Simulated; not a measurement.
Records of electronic-structure calculations.

```cif
data_mg
_symmetry_space_group_name_H-M 'P 1'
_symmetry_Int_Tables_number 1
_cell_length_a 3.0812
_cell_length_b 3.0812
_cell_length_c 34.2645
_cell_angle_alpha 90.000
_cell_angle_beta 90.000
_cell_angle_gamma 120.000
_cell_volume 281.72
loop_
_atom_site_label
_atom_site_type_symbol
_atom_site_fract_x
_atom_site_fract_y
_atom_site_fract_z
_atom_site_occupancy
Mg1 Mg 0.33333 0.66667 0.15832 1
Mg2 Mg 0.66667 0.33333 0.23687 1
Mg3 Mg 0.33333 0.66667 0.31541 1
_calc_subject 'Mg(0001) film of 3 layers: electron–phonon coupling and resistivity'
_calc_method 'DFT PBEsol, scalar-relativistic, plane waves, PAW'
_calc_program 'unnamed code'
_calc_settings_of_one_run 'cutoff 420 eV, 12×12×1 k-mesh, Methfessel-Paxton occupations, smearing width 0.2 eV, 24×24×1 scattering mesh, 6×6×1 q-mesh'
_calc_cost '8 runs, 22 min in all on 4 threads of Arm Neoverse V1, shared host (the runs of this entry)'
_calc_notes 'In doubt: the program doubts the meshes or the phonons of the coupling sums (in some of the runs), which bears on λ, Tc and transport values. Values taken over the cell’s volume include its vacuum. The program’s warnings: eigensolver not converged, symmetry narrowed by fft grid and vibrations at or below zero. The resistivity is not converged: the component that moves most changes by 47 % between the two finest meshes at 300 K. The structure is a hand-built model. In the run quoted no mode is imaginary at the wavevectors of the 6×6×1 mesh; wavevectors off that mesh are interpolated. In the plain interpolation 0.15 % of the modes are imaginary. Only scattering by harmonic phonons counts; impurities, grain boundaries and thermal expansion are left out. The structure was built by hand as an ordered model, and its stability against other phases was not tested.'
_calc_run 'PBEsol, q 6×6×1, k 12×12×1, scattering 24×24×1'
_calc_coupling_constant_lambda '0.277'
_calc_log_mean_phonon_energy_omega_log '13.8 meV'
_calc_states_at_the_fermi_level '0.570 states/eV/spin/cell'
_calc_sheet_resistance_at_300_k '50.2 Ω per square'
_calc_change_between_its_two_finest_scattering_meshes 'λ 1 %, resistivity at 300 K 47 %'
_calc_time_of_that_run '13 min'
```

[Logs are printed without paths, hosts, clocks, repeated set-up lines and the standing remarks that a program may print on its own settings, such as how far it seeks lower states.]

[Hosts, paths, dates, database ids (printed as entryN), source tags and the programs' standing remarks are cut or masked in the printed files.]
